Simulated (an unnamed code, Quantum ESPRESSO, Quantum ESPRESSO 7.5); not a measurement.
## Nb(100), 5 layers, one monolayer of Na on top sites: vacuum level and surface dipole

Wanted: work functions and the surface dipole of Nb(100), 5 layers, one monolayer of Na on top sites at several levels, with their cost.

Main program and level: Quantum ESPRESSO 7.5; plane-wave DFT, PBE, GBRV ultrasoft pseudopotentials (geometry and cross-check by the unnamed code with PAW datasets; geometry under PBE).

## 1. Starting point

The cell holds 6 atoms: 5 Nb and 1 Na. Its edges and angles: a = 3.300 Å, b = 3.300 Å, c = 25.600 Å, α = 90.0°, β = 90.0°, γ = 90.0°. It derives from Nb. Vacuum lies along c.

## 2. Relaxation with the unnamed code

The geometry comes first, from a plane-wave PAW code, so that the later runs on this slab share one structure.

Contents of input.yaml:

```yaml
crystal:
  lattice:
    - [3.3, 0.0, 0.0]
    - [0.0, 3.3, 0.0]
    - [0.0, 0.0, 25.6]
  atoms:
    - { symbol: Nb, position: [0.0, 0.0, 0.32421875] }
    - { symbol: Nb, position: [0.5, 0.5, 0.388671875] }
    - { symbol: Nb, position: [0.0, 0.0, 0.453125] }
    - { symbol: Nb, position: [0.5, 0.5, 0.517578125] }
    - { symbol: Nb, position: [0.0, 0.0, 0.58203125] }
    - { symbol: Na, position: [0.0, 0.0, 0.7109375] }
kpoints:
  mp_grid: { grid: [8, 8, 1] }
hamiltonian:
  xc: pbe
scf:
  occupations: { method: fermi_dirac, width: 0.1 }
  convergence: { dr2_threshold: 1.0e-08 }
efield:
  axis: 3
  dipole_correction: true
  ramp_position: 0.97
  ramp_width: 0.04
relax:
  f_tol: 0.01
  constraints: [{ sites: [0, 1, 2] }]
output:
  write_potential: true
  write_density: true
  volumetric_format: npy
```

On the command line:

```sh
$ dft run input.yaml --threads 4 --pin off --max-ram 8192MiB --backend cpu --events-out ev --progress --plain --runs-dir out
```

Numbers of over 12 decimals in the logs are rounded to 6 here.

The log of the run:

```text
Engine: dft, aarch64-unknown-linux-gnu
Pseudopotentials: kind: paw
Pseudopotential: Nb, paw, valence charge 13, recommended cutoff 420 eV (normal), Nb.paw
Pseudopotential: Na, paw, valence charge 9, recommended cutoff 420 eV (normal), Na.paw
Functional definition: PBE
  parameter kappa = 0.804
  parameter beta = 0.066725
  exchange = pbe_x(kappa = kappa, mu = beta*pi^2/3)
  correlation = pbe_c(beta = beta)
Crystal: 6 atoms, lattice volume = 278.784 Å³
Basis set: ecut = 420 eV, 5549 PW (Γ), exchange–correlation on 48×48×360 points (8 copies of the dense FFT grid, shifted against one another)
Bands: 45, of which v1, the nominal top of the filled ones, is band 37 counted from 1 (36 counted from 0)
Symmetry: 8 space group operations
Space group: P4mm (ITA 99), of the structure as read, at distance tolerance 6.5e-5 Å
k-points: 15 of 64
Non-local potential: Nb, projectors of the file, l = 0: 3, l = 1: 2, l = 2: 2, l = 3: 1
Non-local potential: Na, projectors of the file, l = 0: 3, l = 1: 2, l = 2: 1
PAW form: soft (Blöchl's): semilocal exchange-correlation on the pseudo side does not see the compensation charge
PAW one-centre angular grid: Nb, 590 points (default); XC on 64 Gauss nodes
PAW one-centre angular grid: Na, 110 points (default); XC on 64 Gauss nodes
Initial density: superposition of atomic densities (neutral atoms: chi_scale 0, normalization atom), corrected by the library's trained network
Initial wavefunctions: pseudopotential atomic-orbital guess
Functional: x = pbe(κ = 0.804, μ = 0.219515), c = pbe(β = 0.066725)
SCF iter   1: F=—  HF=-24244.813026 eV  |F-HF|=—  |Δ(HF+E_count)|=         —  Δρ=1.06e-2  dr2=1.05e1  ethr=1.77e-3  p=0.011 e·Å  D=7.34e-3 V/Å  ΔV_dip=-0.19 eV  dr2_dipole=3.48e0  V_vac-E_F(+/−)=3.70/3.89 eV  ⟨swp⟩=8.4  Hψ=2950  notcnv=0
efield: sawtooth ramp at fractional position 0.9700 (set: `efield.ramp_position`, or a place that a band, a saddle search or an elastic batch's reference lends), width 0.0400; the density the first Hamiltonian is built on has a dipole p = 0.011 e·Å; the dipole correction subtracts the counter field D = 7.34e-3 V/Å, which shifts the + side's vacuum level by -0.19 eV against the − side's; the planar-averaged density in the ramp window peaks in size at 3.2e-5 e/Å³
preconditioner: auto → LDOS  [metal: Δε(μ)=0.029 eV  Ē_g=3.087 eV  σ=0.100 eV  W_gap=0.07  n_scr=52 (ndim 8)  ℏωp=11.3 eV  f_vac=0.477  D(μ)=7.06/eV (n_scr^D=44)  β→1.0]
SCF iter   2: F=—  HF=-24244.576182 eV  |F-HF|=—  |Δ(HF+E_count)|=   2.37e-1  Δρ=6.59e-3  dr2=1.65e0  ethr=1.77e-3  p=0.053 e·Å  D=3.43e-2 V/Å  ΔV_dip=-0.88 eV  dr2_dipole=2.52e-1  V_vac-E_F(+/−)=2.77/3.65 eV  ⟨swp⟩=3.2  Hψ=1013  notcnv=0
SCF iter   3: F=—  HF=-24244.532544 eV  |F-HF|=—  |Δ(HF+E_count)|=   4.36e-2  Δρ=1.03e-3  dr2=6.46e-2  ethr=1.77e-3  p=0.038 e·Å  D=2.46e-2 V/Å  ΔV_dip=-0.63 eV  dr2_dipole=2.45e-2  V_vac-E_F(+/−)=3.08/3.71 eV  ⟨swp⟩=2.0  Hψ=746  notcnv=0
SCF iter   4: F=—  HF=-24244.532546 eV  |F-HF|=—  |Δ(HF+E_count)|=   2.49e-6  Δρ=4.00e-4  dr2=1.46e-3  ethr=8.73e-5  p=0.040 e·Å  D=2.59e-2 V/Å  ΔV_dip=-0.66 eV  dr2_dipole=6.65e-4  V_vac-E_F(+/−)=3.03/3.70 eV  ⟨swp⟩=1.3  Hψ=723  notcnv=0
SCF iter   5: F=—  HF=-24244.532532 eV  |F-HF|=—  |Δ(HF+E_count)|=   1.45e-5  Δρ=1.20e-4  dr2=4.07e-4  ethr=1.97e-6  p=0.039 e·Å  D=2.55e-2 V/Å  ΔV_dip=-0.65 eV  dr2_dipole=2.09e-4  V_vac-E_F(+/−)=3.04/3.70 eV  ⟨swp⟩=2.3  Hψ=1016  notcnv=0
SCF iter   6: F=—  HF=-24244.532545 eV  |F-HF|=—  |Δ(HF+E_count)|=   1.30e-5  Δρ=3.84e-5  dr2=1.46e-5  ethr=5.51e-7  p=0.039 e·Å  D=2.53e-2 V/Å  ΔV_dip=-0.65 eV  dr2_dipole=9.23e-8  V_vac-E_F(+/−)=3.05/3.70 eV  ⟨swp⟩=1.5  Hψ=699  notcnv=0
SCF iter   7: F=—  HF=-24244.532492 eV  |F-HF|=—  |Δ(HF+E_count)|=   5.24e-5  Δρ=1.07e-5  dr2=1.07e-6  ethr=1.97e-8  p=0.039 e·Å  D=2.53e-2 V/Å  ΔV_dip=-0.65 eV  dr2_dipole=2.82e-7  V_vac-E_F(+/−)=3.06/3.70 eV  ⟨swp⟩=2.7  Hψ=1075  notcnv=0
SCF iter   8: F=—  HF=-24244.532588 eV  |F-HF|=—  |Δ(HF+E_count)|=   9.53e-5  Δρ=5.34e-6  dr2=3.17e-7  ethr=1.44e-9  p=0.039 e·Å  D=2.53e-2 V/Å  ΔV_dip=-0.65 eV  dr2_dipole=9.33e-9  V_vac-E_F(+/−)=3.06/3.70 eV  ⟨swp⟩=2.1  Hψ=1092  notcnv=0
SCF iter   9: F=—  HF=-24244.532588 eV  |F-HF|=—  |Δ(HF+E_count)|=   1.46e-9  Δρ=1.58e-6  dr2=2.32e-8  ethr=4.29e-10  p=0.039 e·Å  D=2.54e-2 V/Å  ΔV_dip=-0.65 eV  dr2_dipole=1.44e-10  V_vac-E_F(+/−)=3.06/3.71 eV  ⟨swp⟩=2.1  Hψ=1043  notcnv=0
SCF iter  10: F=-24244.532588 eV  HF=-24244.532588 eV  |F-HF|=7.09e-10  |Δ(HF+E_count)|=   1.86e-9  Δρ=5.93e-7  dr2=3.10e-9  ethr=1.35e-11  p=0.039 e·Å  D=2.54e-2 V/Å  ΔV_dip=-0.65 eV  dr2_dipole=1.49e-11  V_vac-E_F(+/−)=3.06/3.71 eV  ⟨swp⟩=9.9  Hψ=4684  notcnv=0
WARN: efield: at this solve's end the planar-averaged density reaches 1.08e-5 e/Å³ inside the ramp window [0.9309, 0.0491] (bound 1e-5 e/Å³), and -4.53e-6 e/Å³ on another of its planes; the window's nearer edge stands 5.63 Å from this solve's nearest atom along the axis. Its work functions, free energy, forces, stress, dipole, levels and responses can be off, and this figure does not tell by how much. A short vacuum, a low `basis.ecutwfc` or `basis.ecutrho_ratio` and negative occupations (`scf.occupations.method`) can put density there. See the manual's quickstart, § The vacuum guard
SCF 1 converged in 10 iterations: F = -24244.532588 eV  dr2 = 3.10e-9
  greatest PAW one-centre occupation: 0.999 electrons in one spin orbital (limit 2), on the Na atom at site 5 (counted from 0), in its partial waves of l = 0
relax step   1: F+E_penalty+E_count = -24244.53258752 eV  Δ(F+E_penalty+E_count) = +0.000e0 eV  max|allowed force component| = 1.041e0 eV/Å  Δτ_max = 0.0000 Å  (10 SCF iters, accepted)
Initial density: handed on by an earlier stage of this run
Initial wavefunctions: those handed on with the density
SCF iter   1: F=—  HF=-24244.744791 eV  |F-HF|=—  |Δ(HF+E_count)|=         —  Δρ=1.41e-2  dr2=3.94e0  ethr=3.10e-3  p=0.039 e·Å  D=2.54e-2 V/Å  ΔV_dip=-0.65 eV  dr2_dipole=4.71e-1  V_vac-E_F(+/−)=3.14/3.79 eV  ⟨swp⟩=6.7  Hψ=1836  notcnv=0
efield: sawtooth ramp at fractional position 0.9700 (set: `efield.ramp_position`, or a place that a band, a saddle search or an elastic batch's reference lends), width 0.0400; the density the first Hamiltonian is built on has a dipole p = 0.039 e·Å; the dipole correction subtracts the counter field D = 2.54e-2 V/Å, which shifts the + side's vacuum level by -0.65 eV against the − side's; the planar-averaged density in the ramp window peaks in size at 1.1e-5 e/Å³
[...]
SCF iter   5: F=—  HF=-24244.640260 eV  |F-HF|=—  |Δ(HF+E_count)|=   6.83e-5  Δρ=5.97e-5  dr2=1.51e-5  ethr=2.74e-7  p=0.042 e·Å  D=2.74e-2 V/Å  ΔV_dip=-0.70 eV  dr2_dipole=1.32e-9  V_vac-E_F(+/−)=3.02/3.72 eV  ⟨swp⟩=3.0  Hψ=1301  notcnv=0
SCF iter   6: F=—  HF=-24244.640230 eV  |F-HF|=—  |Δ(HF+E_count)|=   3.06e-5  Δρ=1.67e-5  dr2=2.15e-6  ethr=2.04e-8  p=0.042 e·Å  D=2.72e-2 V/Å  ΔV_dip=-0.70 eV  dr2_dipole=4.26e-7  V_vac-E_F(+/−)=3.02/3.72 eV  ⟨swp⟩=2.1  Hψ=900  notcnv=0
SCF iter   7: F=—  HF=-24244.640319 eV  |F-HF|=—  |Δ(HF+E_count)|=   8.89e-5  Δρ=5.82e-6  dr2=4.68e-7  ethr=2.90e-9  p=0.042 e·Å  D=2.71e-2 V/Å  ΔV_dip=-0.69 eV  dr2_dipole=7.54e-9  V_vac-E_F(+/−)=3.02/3.72 eV  ⟨swp⟩=2.1  Hψ=950  notcnv=0
SCF iter   8: F=—  HF=-24244.640319 eV  |F-HF|=—  |Δ(HF+E_count)|=   1.41e-8  Δρ=2.26e-6  dr2=4.25e-8  ethr=6.32e-10  p=0.042 e·Å  D=2.71e-2 V/Å  ΔV_dip=-0.69 eV  dr2_dipole=1.44e-8  V_vac-E_F(+/−)=3.02/3.72 eV  ⟨swp⟩=2.4  Hψ=967  notcnv=0
SCF iter   9: F=-24244.640319 eV  HF=-24244.640319 eV  |F-HF|=4.29e-9  |Δ(HF+E_count)|=   5.50e-9  Δρ=9.17e-7  dr2=7.79e-9  ethr=1.35e-11  p=0.042 e·Å  D=2.71e-2 V/Å  ΔV_dip=-0.69 eV  dr2_dipole=1.15e-10  V_vac-E_F(+/−)=3.02/3.72 eV  ⟨swp⟩=10.3  Hψ=4677  notcnv=0
SCF 3 converged in 9 iterations: F = -24244.640319 eV  dr2 = 7.79e-9
relax step   3: F+E_penalty+E_count = -24244.64031867 eV  Δ(F+E_penalty+E_count) = -7.758e-2 eV  max|allowed force component| = 2.137e-1 eV/Å  Δτ_max = 0.1270 Å  (9 SCF iters, accepted)
[...]
relax step   4: F+E_penalty+E_count = -24244.64246704 eV  Δ(F+E_penalty+E_count) = -2.148e-3 eV  max|allowed force component| = 9.161e-2 eV/Å  Δτ_max = 0.0464 Å  (8 SCF iters, accepted)
SCF iter   1: F=—  HF=-24244.644823 eV  |F-HF|=—  |Δ(HF+E_count)|=         —  Δρ=1.39e-3  dr2=3.17e-2  ethr=9.45e-4  p=0.042 e·Å  D=2.73e-2 V/Å  ΔV_dip=-0.70 eV  dr2_dipole=4.01e-3  V_vac-E_F(+/−)=3.02/3.72 eV  ⟨swp⟩=2.9  Hψ=1033  notcnv=0
efield: sawtooth ramp at fractional position 0.9700 (set: `efield.ramp_position`, or a place that a band, a saddle search or an elastic batch's reference lends), width 0.0400; the density the first Hamiltonian is built on has a dipole p = 0.042 e·Å; the dipole correction subtracts the counter field D = 2.73e-2 V/Å, which shifts the + side's vacuum level by -0.70 eV against the − side's; the planar-averaged density in the ramp window peaks in size at 9.4e-6 e/Å³
preconditioner: auto → LDOS  [metal: Δε(μ)=0.030 eV  Ē_g=3.031 eV  σ=0.100 eV  W_gap=0.08  n_scr=52 (ndim 8)  ℏωp=11.3 eV  f_vac=0.482  D(μ)=6.64/eV (n_scr^D=44)  β→1.0]
SCF iter   2: F=—  HF=-24244.643799 eV  |F-HF|=—  |Δ(HF+E_count)|=   1.02e-3  Δρ=4.88e-4  dr2=3.95e-3  ethr=4.28e-5  p=0.043 e·Å  D=2.77e-2 V/Å  ΔV_dip=-0.71 eV  dr2_dipole=4.23e-4  V_vac-E_F(+/−)=3.01/3.72 eV  ⟨swp⟩=1.4  Hψ=804  notcnv=0
SCF iter   3: F=—  HF=-24244.643708 eV  |F-HF|=—  |Δ(HF+E_count)|=   9.11e-5  Δρ=1.38e-4  dr2=2.65e-4  ethr=5.33e-6  p=0.042 e·Å  D=2.75e-2 V/Å  ΔV_dip=-0.70 eV  dr2_dipole=1.19e-5  V_vac-E_F(+/−)=3.01/3.72 eV  ⟨swp⟩=2.0  Hψ=823  notcnv=0
SCF iter   4: F=—  HF=-24244.643687 eV  |F-HF|=—  |Δ(HF+E_count)|=   2.16e-5  Δρ=3.76e-5  dr2=1.02e-5  ethr=3.57e-7  p=0.042 e·Å  D=2.74e-2 V/Å  ΔV_dip=-0.70 eV  dr2_dipole=2.43e-6  V_vac-E_F(+/−)=3.02/3.72 eV  ⟨swp⟩=2.1  Hψ=909  notcnv=0
SCF iter   5: F=—  HF=-24244.643646 eV  |F-HF|=—  |Δ(HF+E_count)|=   4.07e-5  Δρ=8.32e-6  dr2=4.14e-7  ethr=1.38e-8  p=0.042 e·Å  D=2.74e-2 V/Å  ΔV_dip=-0.70 eV  dr2_dipole=1.53e-7  V_vac-E_F(+/−)=3.02/3.72 eV  ⟨swp⟩=2.3  Hψ=1016  notcnv=0
SCF iter   6: F=—  HF=-24244.643738 eV  |F-HF|=—  |Δ(HF+E_count)|=   9.18e-5  Δρ=2.53e-6  dr2=7.64e-8  ethr=5.60e-10  p=0.042 e·Å  D=2.73e-2 V/Å  ΔV_dip=-0.70 eV  dr2_dipole=5.79e-8  V_vac-E_F(+/−)=3.02/3.72 eV  ⟨swp⟩=2.2  Hψ=1091  notcnv=0
SCF iter   7: F=-24244.643738 eV  HF=-24244.643738 eV  |F-HF|=5.23e-9  |Δ(HF+E_count)|=   4.31e-9  Δρ=8.93e-7  dr2=7.91e-9  ethr=1.35e-11  p=0.042 e·Å  D=2.73e-2 V/Å  ΔV_dip=-0.70 eV  dr2_dipole=2.26e-10  V_vac-E_F(+/−)=3.02/3.72 eV  ⟨swp⟩=7.7  Hψ=4887  notcnv=0
SCF 5 converged in 7 iterations: F = -24244.643738 eV  dr2 = 7.91e-9
relax step   5: F+E_penalty+E_count = -24244.64373788 eV  Δ(F+E_penalty+E_count) = -1.271e-3 eV  max|allowed force component| = 3.420e-3 eV/Å  Δτ_max = 0.0220 Å  (7 SCF iters, accepted)
NSCF: frozen V_eff on 15 k-points
the band table was solved once a step of the walk had ended and its energy, with any forces and stress, was formed, with the checks that follow a solve (3039 applications of the Hamiltonian). They found nothing against the state; the energy, forces and stress were not computed again (output.eigenvalues in the input reference)
WARN: The output density's exchange-correlation potential varies sharply where the density is thin. Do not read a vacuum level from v_tot or v_xc, or from such a field of the output density. On a cell that repeats whose density bears no net charge and no dipole along the vacuum's axis use v_es (v_loc + v_h of the components); under efield.dipole_correction with no amplitude use v_es + v_field, which holds any externa [...]
SCF converged after 7 iterations
Free energy (F): -24244.643738 eV
Harris-Foulkes:  -24244.643738 eV  (|F-HF|=5.23e-9)
Internal energy: -24244.415831 eV  (E = F + TS)
E sigma→0 (E₀):  -24244.529784 eV
Entropy (-TS):   -0.227907 eV (-37.985 meV/atom)
Fermi energy:    4.297352 eV
Dipole field:    D = 0.027316 V/Å  (p = 0.042085 e·Å, saw-weighted, corrected)
Work function:   Φ+ = 3.0172 eV   Φ− = 3.7166 eV
Levels:          The Fermi level and band energies are counted from a zero that moves with the ramp; work functions are not
--- Per-component energies (eV) ---
  E_band       = -1448.743666
  E_kinetic    = 2087.556779
  E_local      = -74288.147615  (includes V_loc(G=0)·N_el)
  E_nonlocal   = 717.206904
  E_hartree    = 35860.637850
  E_xc         = -911.778338
  E_vxc        = -1108.216648  (∫ρ·V_xc dr)
  E_paw        = -15630.688125  (= ΣΔE_a)
  E_vpaw       = -578.803071  (= ΣTr[D̂ρ^β])
  E_aug_tail   = 0.000005  (compensation charges beyond the density's cutoff)
  E_efield     = 0.000575  (sawtooth field / dipole correction)
  E_vefield    = 0.366621  (∫n·V_field dr)
  E_ewald      = 27920.796135
  E_smearing   = -0.227907  (= −TS)
  E_closure    = 0.000000  (closes the sum)
  Σ components = -24244.643738   (vs F -24244.643738, Δ=0.00e0)
--- Forces (eV/Å), atoms counted from 1 ---
  atom   1  Nb    -0.00000000     0.00000000     1.28152916
  atom   2  Nb     0.00000000     0.00000000    -1.27192909
  atom   3  Nb     0.00000000     0.00000000    -0.00523475
  atom   4  Nb    -0.00000000     0.00000000     0.00129779
  atom   5  Nb     0.00000000     0.00000000    -0.00223587
  atom   6  Na     0.00000000     0.00000000    -0.00342026
  max |Σ_I F_I| component: 6.99e-6 eV/Å
--- Band table (eV; the first three rows and the last of 15) ---
  k-point 0: bands = [... 33 lower, 4.2903, 4.4051, 4.4855, 4.4855, 4.5660, 4.6828, 4.6828, 5.1081, ... 4 higher]
  k-point 1: bands = [... 33 lower, 3.9790, 4.0409, 4.1414, 4.3097, 4.4479, 4.6673, 4.7964, 4.9118, ... 4 higher]
  k-point 2: bands = [... 33 lower, 3.5067, 3.6300, 3.9892, 4.1563, 4.1640, 4.4658, 4.6391, 5.4423, ... 4 higher]
  k-point 14: bands = [... 33 lower, 3.2769, 3.2769, 4.4586, 4.4586, 6.2718, 6.3899, 6.3899, 6.5356, ... 4 higher]
--- Relaxed structure (5 steps of the walk, 5 accepted, 0 SCFs on fresh bases) ---
  F+E_penalty+E_count = -24244.64373788 eV   max|allowed force component| = 3.420e-3 eV/Å
  atoms:
    - { symbol: Nb, position: [0.0, 0.0, 0.32421875] }
    - { symbol: Nb, position: [0.5, 0.5, 0.388672] }
    - { symbol: Nb, position: [0.0, 0.0, 0.453125] }
    - { symbol: Nb, position: [0.5, 0.5, 0.519097] }
    - { symbol: Nb, position: [0, 0.0, 0.575904] }
    - { symbol: Na, position: [0, 0.0, 0.704906] }
```

The job ended after 21 s (4 threads of Arm Neoverse V1, shared host; peak memory 0.65 GiB; 79 s of CPU time).

Relaxation path:

```tsv
step	energy less that of the first step (eV)	largest force component (eV/Å)
1	0.0000	1.0411
2	-0.0302	1.2970
3	-0.1077	0.2137
4	-0.1099	0.0916
5	-0.1112	0.0034
```

The atoms that moved most (Å):

```tsv
atom	dx	dy	dz	length
Nb5	0.000	0.000	-0.157	0.157
Na6	0.000	0.000	-0.154	0.154
Nb4	0.000	0.000	0.039	0.039
```

Final coordinates:

```xyz
6
Lattice="3.3000 0.0000 0.0000 0.0000 3.3000 0.0000 0.0000 0.0000 25.6000" Properties=species:S:1:pos:R:3
Nb    0.0000    0.0000    8.3000
Nb    1.6500    1.6500    9.9500
Nb    0.0000    0.0000   11.6000
Nb    1.6500    1.6500   13.2889
Nb    0.0000    0.0000   14.7431
Na    0.0000    0.0000   18.0456
```

The relaxation lowers the energy by 19 meV an atom. Held were the atoms numbered 1, 2 and 3; the forces quoted are those on the free ones.

Read from the output:

```
free energy                     : -24244.6437 eV
energy at zero smearing         : -24244.5298 eV
smearing term TS                : 0.2279 eV
Fermi energy                    : 4.297 eV
symmetry operations             : 8
work function of the upper face : 3.017 eV
work function of the lower face : 3.717 eV
dipole along the normal         : 0.04208 e·Å
```

(Continued in part 2 of 6.)

[Logs are printed without paths, hosts, clocks, repeated set-up lines and the standing remarks that a program may print on its own settings, such as how far it seeks lower states.]

[Hosts, paths, dates, database ids (printed as entryN), source tags and the programs' standing remarks are cut or masked in the printed files.]

[Maps of the electrostatic potential energy from the unnamed code leave out the sawtooth potential of an applied field or a dipole correction, so their vacuum need not be flat; planar profiles and work functions include it.]
